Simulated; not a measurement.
**What other settings do to the phonons of PbO (model cell, started as CsCl type)**

Wanted: the effect of changed and faulty phonon settings on PbO (model cell, started as CsCl type).

Main program and level: unnamed code; DFT LDA, scalar-relativistic, plane waves, PAW.

The structure was built from a prototype and need not be the compound's stable phase.

### Step 1. The starting structure

The structure is cubic, space group Pm-3m (No. 221). The conventional cell has a = 3.124 Å, b = 3.124 Å, c = 3.124 Å, α = 90.00°, β = 90.00°, γ = 90.00°. Pb has 8 O at 2.71 Å nearest. Nearest to O lie 8 Pb at 2.71 Å. Farther neighbours and most contacts between anions are not listed.

Structure file:

```cif
data_structure
_symmetry_space_group_name_H-M 'Pm-3m'
_symmetry_Int_Tables_number 221
_cell_length_a 3.1242
_cell_length_b 3.1242
_cell_length_c 3.1242
_cell_angle_alpha 90.000
_cell_angle_beta 90.000
_cell_angle_gamma 90.000
_cell_volume 30.49
loop_
_atom_site_label
_atom_site_type_symbol
_atom_site_symmetry_multiplicity
_atom_site_Wyckoff_symbol
_atom_site_fract_x
_atom_site_fract_y
_atom_site_fract_z
_atom_site_occupancy
Pb1 Pb 1 a 0.00000 0.00000 0.00000 1
O1 O 1 b 0.50000 0.50000 0.50000 1
```

### Step 2. Modes at Γ

The cell comes from relaxations at this level that are not shown. The zone centre comes first: it holds the modes that light can see, as far as symmetry allows. No field response is asked.

input.yaml reads:

```yaml
crystal:
  lattice:
    - [3.1241775346, 0.0, 0.0]
    - [0.0, 3.1241775346, 0.0]
    - [0.0, 0.0, 3.1241775346]
  atoms:
    - { symbol: Pb, position: [0.0, 0.0, 0.0] }
    - { symbol: O, position: [0.5, 0.5, 0.5] }
kpoints:
  mp_grid: { grid: [12, 12, 12] }
hamiltonian:
  xc: lda
scf:
  occupations: { method: fixed }
output:
  eigenvalues: true
phonons:
  method: dfpt
```

On the command line:

```console
$ dft run input.yaml --threads 4 --pin off --max-ram 7168MiB --backend cpu --events-out ev --progress --plain --runs-dir out
```

Numbers of over 12 decimals in the logs are rounded to 6 here.

Log:

```text
Engine: dft, aarch64-unknown-linux-gnu
Pseudopotentials: kind: paw
Pseudopotential: Pb, paw, valence charge 14, recommended cutoff 420 eV (normal), Pb.paw
Pseudopotential: O, paw, valence charge 6, recommended cutoff 420 eV (normal), O.paw
Functional definition: SPW92
  exchange = slater_x
  correlation = pw_c
Crystal: 2 atoms, lattice volume = 30.493 Å³
Basis set: ecut = 420 eV, 619 PW (Γ), exchange–correlation on 48×48×48 points (8 copies of the dense FFT grid, shifted against one another)
Bands: 14, of which v1, the nominal top of the filled ones, is band 10 counted from 1 (9 counted from 0)
Symmetry: 48 space group operations
k-points: 196 of 1728 (irreducible under 8 space group operations, time reversal used)
Non-local potential: Pb, projectors of the file, l = 0: 2, l = 1: 2, l = 2: 2, l = 3: 2
Non-local potential: O, projectors of the file, l = 0: 2, l = 1: 2, l = 2: 1
PAW form: soft (Blöchl's): semilocal exchange-correlation on the pseudo side does not see the compensation charge
PAW frozen core: Pb, regenerated for the run's functional, and the local potential with it (the file was generated under x = pbe(κ = 0.804, μ = 0.219515), c = pbe(β = 0.066725))
PAW frozen core: O, regenerated for the run's functional, and the local potential with it (the file was generated under x = pbe(κ = 0.804, μ = 0.219515), c = pbe(β = 0.066725))
PAW one-centre angular grid: Pb, 590 points (default); XC on 64 Gauss nodes
PAW one-centre angular grid: O, 110 points (default); XC on 64 Gauss nodes
Initial density: superposition of atomic densities (neutral atoms: chi_scale 0, normalization atom), corrected by the library's trained network
Initial wavefunctions: pseudopotential atomic-orbital guess
Functional: x = slater, c = lda
SCF iter   1: F=—  HF=-12156.380078 eV  |F-HF|=—  |Δ(HF+E_count)|=         —  Δρ=1.33e-2  dr2=5.05e-2  ethr=1.77e-3  ⟨swp⟩=4.5  Hψ=13032  notcnv=0  defer=338
preconditioner: auto → none  [insulator: Δε(μ)=0.000 eV  Ē_g=18.000 eV  n_scr=6 (ndim 8)  ℏωp=30.1 eV  f_vac=0.000  ε∞_Penn≈3.8]
SCF iter   2: F=—  HF=-12156.380331 eV  |F-HF|=—  |Δ(HF+E_count)|=   2.53e-4  Δρ=1.43e-2  dr2=5.91e-2  ethr=2.53e-4  ⟨swp⟩=2.3  Hψ=5657  notcnv=0  defer=380
SCF iter   3: F=—  HF=-12156.367952 eV  |F-HF|=—  |Δ(HF+E_count)|=   1.24e-2  Δρ=2.07e-3  dr2=8.94e-4  ethr=2.53e-4  ⟨swp⟩=2.5  Hψ=3787  notcnv=0  defer=364
SCF iter   4: F=—  HF=-12156.367764 eV  |F-HF|=—  |Δ(HF+E_count)|=   1.88e-4  Δρ=3.37e-4  dr2=1.02e-5  ethr=4.47e-6  ⟨swp⟩=2.5  Hψ=5452  notcnv=0  defer=377
SCF iter   5: F=—  HF=-12156.367765 eV  |F-HF|=—  |Δ(HF+E_count)|=   8.52e-7  Δρ=1.07e-4  dr2=2.14e-6  ethr=5.11e-8  ⟨swp⟩=2.0  Hψ=4695  notcnv=0  defer=280
SCF iter   6: F=—  HF=-12156.367764 eV  |F-HF|=—  |Δ(HF+E_count)|=   8.21e-7  Δρ=5.09e-6  dr2=4.66e-9  ethr=1.07e-8  ⟨swp⟩=2.4  Hψ=4858  notcnv=0  defer=238
SCF iter   7: F=-12156.367764 eV  HF=-12156.367764 eV  |F-HF|=4.73e-11  |Δ(HF+E_count)|=  3.00e-10  Δρ=6.19e-7  dr2=7.45e-11  ethr=1.00e-12  ⟨swp⟩=8.2  Hψ=19561  notcnv=0
SCF 1 converged in 7 iterations: F = -12156.367764 eV  dr2 = 7.45e-11
  greatest PAW one-centre occupation: 0.982 electrons in one spin orbital (limit 2), on the Pb atom at site 0 (counted from 0), in its partial waves of l = 2
DFPT response loops at Γ: preconditioner auto → none (the input reference at scf.mixing.eps_inf says where Resta's filter doesn't serve); β = 0.50; Broyden in place of MSR1
SCF converged after 7 iterations
Free energy (F): -12156.367764 eV
Harris-Foulkes:  -12156.367764 eV  (|F-HF|=4.73e-11)
Internal energy: -12156.367764 eV  (E = F + TS)
E sigma→0 (E₀):  -12156.367764 eV
Fermi energy:    12.221643 eV
--- Per-component energies (eV) ---
  E_band       = 15.765409
  E_kinetic    = 461.272078
  E_local      = -1056.716742  (includes V_loc(G=0)·N_el)
  E_nonlocal   = 404.196988
  E_hartree    = 401.667166
  E_xc         = -293.197833
  E_vxc        = -228.573482  (∫ρ·V_xc dr)
  E_paw        = -10246.153195  (= ΣΔE_a)
  E_vpaw       = -367.750363  (= ΣTr[D̂ρ^β])
  E_aug_tail   = 0.002459  (compensation charges beyond the density's cutoff)
  E_ewald      = -1827.457893
  E_core_change = 0.019208  (= ΣΔE_core)
  E_smearing   = -0.000000  (= −TS)
  E_closure    = 0.000000  (closes the sum)
  Σ components = -12156.367764   (vs F -12156.367764, Δ=0.00e0)
--- Band table (eV; the first three rows and the last of 196) ---
  k-point 0: bands = [... 6 lower, 3.6696, 9.9713, 9.9713, 9.9713, 20.9754, 20.9754, 20.9754, 21.8757]
  k-point 1: bands = [... 6 lower, 3.5951, 9.9922, 10.0277, 10.0277, 19.6352, 20.9326, 20.9326, 21.9164]
  k-point 2: bands = [... 6 lower, 3.3906, 10.0713, 10.1847, 10.1847, 17.8543, 20.8000, 20.8000, 22.0375]
  k-point 195: bands = [... 6 lower, 8.9149, 9.5469, 9.5469, 9.5469, 12.5560, 12.5560, 12.5560, 25.6877]
--- Phonons (Γ-DFPT): 2 representative perturbations + reference, on 196 of 1728 k-points (Σ response iterations 7) ---
  k mesh reduced under 8 symmetry operations, with k and −k counted as one. Each operation leaves every solved perturbation unchanged. A smaller set is not used because it would not reduce the number of displacements times k-points to solve
  ASR residual: 4.007e-4 → 0.000e0 eV/Å²; symmetrization residual: 7.538e-8 eV/Å²
  ASR residual per site (eV/Å²): 4.01e-4 1.96e-4
  Γ frequencies (cm⁻¹): -207.93 -207.93 -207.93 0.00 0.00 0.00
  non-analytic LO–TO correction: not included (Born effective charges unavailable; polar crystals: no LO–TO splitting at Γ)
```

Wall time 5.2 s (4 threads of Arm Neoverse V2, shared host); peak memory 0.54 GiB.

The column dr2 measures how far the density is from self-consistency, as an energy; F and HF (Harris–Foulkes) agree once it is small.

This step gave:

| Quantity | Value |
| --- | --- |
| gap on the k-mesh | 0.07584 eV |
| volume per atom | 15.25 Å³ |
| sum-rule residual before enforcement | 4.01e-4 eV/Å² |
| point group | m-3m |
| highest optical mode at the zone centre (no LO-TO term) | -207.9 cm⁻¹ |
| lowest optical zone-centre mode | -207.9 cm⁻¹ |

Without the LO-TO term. Patterns of degenerate modes are one choice out of their space. The modes at Γ (shares of kinetic energy by element, %) (negative means imaginary):

```csv
mode,frequency (cm⁻¹),symmetry,Pb %,O %
1,-207.9,T1u,7,93
2,-207.9,T1u,7,93
3,-207.9,T1u,7,93
4,0.0,acoustic,93,7
5,0.0,acoustic,93,7
6,0.0,acoustic,93,7
```

Displacements in mode 2 (-207.9 cm⁻¹), the largest set to 1:
```
Pb1  0.00  0.00 -0.08
O2   0.00  0.00  1.00
```

Before it was imposed, the acoustic sum rule was missed by 4.0e-4 eV/Å². Small misses are needed for a sound result but don't prove that mesh and cutoff are converged. The lowest optical mode is imaginary, 207.9i cm⁻¹, so the energy falls along it.

### Step 3. The dispersion

Stability and thermal properties need the whole zone. Linear response on a 4×4×4 q mesh gives force constants as far as a supercell of that size would.

Changes to input.yaml since step 2:

```diff
@@ -18 +18,8 @@
   method: dfpt
+  qmesh: [4, 4, 4]
+  temperatures: { t_max: 1000, t_step: 50 }
+  qpath:
+    path:
+      - [[0.0, 0.0, 0.0], [0.0, 0.5, 0.0], [0.5, 0.5, 0.0], [0.0, 0.0, 0.0], [0.5, 0.5, 0.5], [0.0, 0.5, 0.0]]
+      - [[0.5, 0.5, 0.5], [0.5, 0.5, 0.0]]
+    npoints: 10
```

Log:

```text
[...]
Crystal: 2 atoms, lattice volume = 30.493 Å³
Basis set: ecut = 420 eV, 619 PW (Γ), exchange–correlation on 48×48×48 points (8 copies of the dense FFT grid, shifted against one another)
Bands: 14, of which v1, the nominal top of the filled ones, is band 10 counted from 1 (9 counted from 0)
Symmetry: 48 space group operations
k-points: 84 of 1728
[...]
SCF iter   1: F=—  HF=-12156.380067 eV  |F-HF|=—  |Δ(HF+E_count)|=         —  Δρ=1.32e-2  dr2=4.95e-2  ethr=1.77e-3  ⟨swp⟩=4.5  Hψ=5581  notcnv=0  defer=142
[...]
SCF iter   8: F=-12156.367764 eV  HF=-12156.367764 eV  |F-HF|=1.82e-12  |Δ(HF+E_count)|=  1.82e-11  Δρ=1.99e-8  dr2=9.01e-14  ethr=1.00e-12  ⟨swp⟩=8.0  Hψ=7023  notcnv=0
SCF 1 converged in 8 iterations: F = -12156.367764 eV  dr2 = 9.01e-14
[...]
k-points: 196 of 1728 (irreducible under 8 space group operations, time reversal used)
[...]
iter 1 solved again at ethr=8.65e-8 eV; its pass at ethr=3.10e-3 eV (dr2=1.73e-5 eV) is discarded
SCF iter   1: F=—  HF=-12156.367763 eV  |F-HF|=—  |Δ(HF+E_count)|=         —  Δρ=3.04e-7  dr2=1.51e-11  ethr=8.65e-8  ⟨swp⟩=3.6  Hψ=21411  notcnv=0  defer=375
eigensolver tolerance schedule: the retry pair's looser diagonalisation over-reported the residual by 1144331.64 of it (diagonalisation noise at an unbounded share of the residual, at the tolerance the schedule requests for it); recorded, not acted on — ethr = c·dr2/N_el stays at c = 1.0e-1
[...]
SCF iter   2: F=—  HF=-12156.367764 eV  |F-HF|=—  |Δ(HF+E_count)|=   1.28e-6  Δρ=4.91e-7  dr2=5.77e-11  ethr=1.00e-12  ⟨swp⟩=8.2  Hψ=15134  notcnv=0
SCF iter   3: F=-12156.367764 eV  HF=-12156.367764 eV  |F-HF|=3.64e-12  |Δ(HF+E_count)|=  1.46e-11  Δρ=1.44e-7  dr2=3.53e-12  ethr=1.00e-12  ⟨swp⟩=1.0  Hψ=6272  notcnv=0
SCF 2 converged in 3 iterations: F = -12156.367764 eV  dr2 = 3.53e-12
NSCF: frozen V_eff on 196 k-points
[...]
phonons: the run's symmetry doesn't show that the Born effective charges vanish, and it interpolates frequencies without the dipole-dipole term. In a polar insulator or semiconductor they then lack LO-TO splitting, and the branches near Gamma, sound speeds, density of states, thermodynamics and thermal conductivity can be off. Where the input admits it, phonons.dielectric: true or phonons.non_analytic_term supplies t [...]
[...]
DFPT response loops at q = (0, 0, 0.25) (fractional): preconditioner auto → Resta (q_TF=auto, 2.543 Å⁻¹)  ε∞=28.1 (no band partly filled); β = 1.00, the filter's whole step (`scf.mixing.beta` (0.50) is not read by the response loops at its default; to damp them type it under 1.00, their step now; it binds the ground state too); Broyden in place of MSR1
[...]
SCF converged after 8 iterations
Free energy (F): -12156.367764 eV
[...]
Internal energy: -12156.367764 eV  (E = F + TS)
E sigma→0 (E₀):  -12156.367764 eV
Fermi energy:    12.221645 eV
[...]
--- Band table (eV; the first three rows and the last of 84) ---
  k-point 0: bands = [... 6 lower, 3.6696, 9.9713, 9.9713, 9.9713, 20.9754, 20.9754, 20.9754, 21.8757]
  k-point 1: bands = [... 6 lower, 3.5951, 9.9923, 10.0277, 10.0277, 19.6352, 20.9326, 20.9326, 21.9164]
  k-point 2: bands = [... 6 lower, 3.3906, 10.0713, 10.1847, 10.1847, 17.8543, 20.8000, 20.8000, 22.0375]
  k-point 83: bands = [... 6 lower, 8.9149, 9.5469, 9.5469, 9.5469, 12.5560, 12.5560, 12.5560, 25.6877]
--- Phonons (Γ-DFPT): 2 representative perturbations + reference (Σ response iterations 7) ---
  ASR residual: 2.664e-5 → 0.000e0 eV/Å²; symmetrization residual: 1.087e-6 eV/Å²
  ASR residual per site (eV/Å²): 2.66e-5 1.03e-5
  Γ frequencies (cm⁻¹): -207.93 -207.93 -207.93 0.00 0.00 0.00
--- Phonons (arbitrary-q DFPT): 10 irreducible q on the 4×4×4 mesh ---
  q = [0.0000, 0.0000, 0.0000] (star 1, of the zone-centre solve; hermiticity 9.20e-7, symmetrization 4.73e-12): -207.93 -207.93 -207.93 -0.00 0.00 0.00
  q = [0.0000, 0.0000, 0.2500] (star 6, 4 solved perturbations in 1848 linear systems a pass and spin channel, the states on 588 of 1728 k-point pairs; hermiticity 6.88e-7, symmetrization 3.69e-14): -111.16 -111.16 44.51 44.51 107.67 344.61
[...]
q = [0.0000, 0.2500, -0.5000] (star 12, 6 solved perturbations on 588 of 1728 k-point pairs; hermiticity 4.11e-7, symmetrization 2.32e-14): -71.15 50.55 58.77 62.97 138.01 263.04
[...]
sum rule: each row above includes the acoustic sum rule's correction from the zone centre's row sums; it moved no ω² by more than (0.42 cm⁻¹)²
  mesh force constants: q→R imaginary residual 2.16e-18; ASR residual 2.664e-5 → 0.000e0 eV/Å²; symmetrization residual 4.441e-15 eV/Å²
  interpolated dispersion: 62 rows × 6 modes
  density of states and harmonic sums: on the 20×20×20 q-mesh, interpolated from the force constants of a 4×4×4 supercell (no non-analytic term)
  largest difference from the sums on the solved wave vectors: F 9.14e-2 eV, S 1.26e-4 and C_V 3.43e-5 eV/K
  zero-point energy: 0.036268 eV/cell   skipped modes (ω ≤ 0): 541, of them read as no rigid motion or as one in doubt: 538 (1.898e0 modes/cell left out, lowest -207.93 cm⁻¹)   left out of the sums: 3.16e-1 of the cell's modes: C_V's classical limit lies that fraction below 3 k_B per atom; for a crystal, a wire or a layer, F and S can be off by more, and a phonons.interpolated_qmesh denser along its periods is the remedy for the sampling
```

Wall time 2.4 min (4 threads); peak memory 1.3 GiB.

Numbers from this step:

* sum-rule residual before enforcement: 2.66e-5 eV/Å²
* lowest frequency on the path: -207.9 cm⁻¹
* highest frequency on the path or at a solved wavevector: 383.9 cm⁻¹
* lowest mode on the q mesh (acoustic modes at Γ apart): -207.9 cm⁻¹

Frequencies (cm⁻¹) solved at each irreducible wavevector; negative means imaginary. Frequencies by wavevector, by row:

```csv
q in reciprocal lattice units,star,mode 1,mode 2,mode 3,mode 4,mode 5,mode 6
0 0 0,1,-207.9,-207.9,-207.9,0,0,0
0 0 0.25,6,-111.2,-111.2,44.5,44.5,107.7,344.6
0 0 -0.5,3,-62.3,-62.3,137.5,137.5,150.9,367.7
0 0.25 0.25,12,-177.3,-94.7,47.6,93.4,101.7,307.2
0 0.25 -0.5,12,-71.2,50.5,58.8,63,138,263
0 -0.5 -0.5,3,-205.8,-205.8,-129,-79.6,120.7,120.7
0.25 0.25 0.25,8,31.4,31.4,65,146.7,146.7,218.6
0.25 0.25 -0.5,12,-158.3,-31.2,54.6,130,202,236.4
0.25 -0.5 -0.5,6,48.7,97,97,192.5,192.5,208.9
-0.5 -0.5 -0.5,1,101.3,101.3,101.3,281.1,281.1,281.1
```

Symmetry leaves 10 wavevectors to solve. The lowest mode among them, the acoustic zeros apart, lies at Γ and is imaginary, 207.9i cm⁻¹, so the energy falls along it.

### Step 4. Test: the unrelaxed cell

The change under test: the unrelaxed cell. Away from rest the second derivatives are not those of a minimum. Against the base run the input also has a 2×2×2 q mesh and a cap on SCF iterations.

Changes to input.yaml since step 3:

```diff
@@ -2,5 +2,5 @@
   lattice:
-    - [3.1241775346, 0.0, 0.0]
-    - [0.0, 3.1241775346, 0.0]
-    - [0.0, 0.0, 3.1241775346]
+    - [3.1103, 0.0, 0.0]
+    - [0.0, 3.1103, 0.0]
+    - [0.0, 0.0, 3.1103]
   atoms:
@@ -14,2 +14,3 @@
   occupations: { method: fixed }
+  max_iter: 80
 output:
@@ -18,3 +19,3 @@
   method: dfpt
-  qmesh: [4, 4, 4]
+  qmesh: [2, 2, 2]
   temperatures: { t_max: 1000, t_step: 50 }
```

Log:

```text
[...]
Crystal: 2 atoms, lattice volume = 30.089 Å³
Basis set: ecut = 420 eV, 619 PW (Γ), exchange–correlation on 48×48×48 points (8 copies of the dense FFT grid, shifted against one another)
Bands: 14, of which v1, the nominal top of the filled ones, is band 10 counted from 1 (9 counted from 0)
Symmetry: 48 space group operations
k-points: 84 of 1728
[...]
SCF iter   1: F=—  HF=-12156.377680 eV  |F-HF|=—  |Δ(HF+E_count)|=         —  Δρ=1.34e-2  dr2=5.06e-2  ethr=1.77e-3  ⟨swp⟩=4.5  Hψ=5583  notcnv=0  defer=141
[...]
SCF iter   8: F=-12156.365666 eV  HF=-12156.365666 eV  |F-HF|=1.46e-11  |Δ(HF+E_count)|=  1.91e-10  Δρ=1.49e-7  dr2=6.87e-12  ethr=1.00e-12  ⟨swp⟩=8.1  Hψ=8066  notcnv=0
SCF 1 converged in 8 iterations: F = -12156.365666 eV  dr2 = 6.87e-12
[...]
k-points: 196 of 1728 (irreducible under 8 space group operations, time reversal used)
[...]
SCF iter   3: F=-12156.365666 eV  HF=-12156.365666 eV  |F-HF|=5.46e-12  |Δ(HF+E_count)|=  1.82e-11  Δρ=1.21e-7  dr2=2.21e-12  ethr=1.00e-12  ⟨swp⟩=1.0  Hψ=6272  notcnv=0
SCF 2 converged in 3 iterations: F = -12156.365666 eV  dr2 = 2.21e-12
[...]
SCF converged after 8 iterations
Free energy (F): -12156.365666 eV
[...]
Internal energy: -12156.365666 eV  (E = F + TS)
E sigma→0 (E₀):  -12156.365666 eV
Fermi energy:    12.489473 eV
[...]
--- Band table (eV; the first three rows and the last of 84) ---
  k-point 0: bands = [... 6 lower, 3.9202, 10.1628, 10.1628, 10.1628, 21.3341, 21.3341, 21.3341, 22.1686]
  k-point 1: bands = [... 6 lower, 3.8404, 10.1873, 10.2207, 10.2207, 19.9677, 21.2897, 21.2897, 22.2072]
  k-point 2: bands = [... 6 lower, 3.6221, 10.2761, 10.3811, 10.3811, 18.1758, 21.1515, 21.1515, 22.3220]
  k-point 83: bands = [... 6 lower, 9.2495, 9.7424, 9.7424, 9.7424, 12.7835, 12.7835, 12.7835, 26.0492]
[...]
ASR residual: 1.045e-4 → 0.000e0 eV/Å²; symmetrization residual: 1.058e-8 eV/Å²
  ASR residual per site (eV/Å²): 1.05e-4 1.01e-4
  Γ frequencies (cm⁻¹): -205.49 -205.49 -205.49 0.00 0.00 0.00
--- Phonons (arbitrary-q DFPT): 4 irreducible q on the 2×2×2 mesh ---
[...]
interpolated dispersion: 62 rows × 6 modes
[...]
```

Elapsed: 27 s, on 4 threads; peak memory 0.73 GiB; 1.7 min of CPU time.

The run finished. A setting was moved off its sound value on purpose, so it serves as a test and not as the result.

The fault put into the input: phonons at the unrelaxed input cell.

(Part 1 of 2 ends here.)

[Logs are printed without paths, hosts, clocks, repeated set-up lines and the standing remarks that a program may print on its own settings, such as how far it seeks lower states.]

[Hosts, paths, dates, database ids (printed as entryN), source tags and the programs' standing remarks are cut or masked in the printed files.]
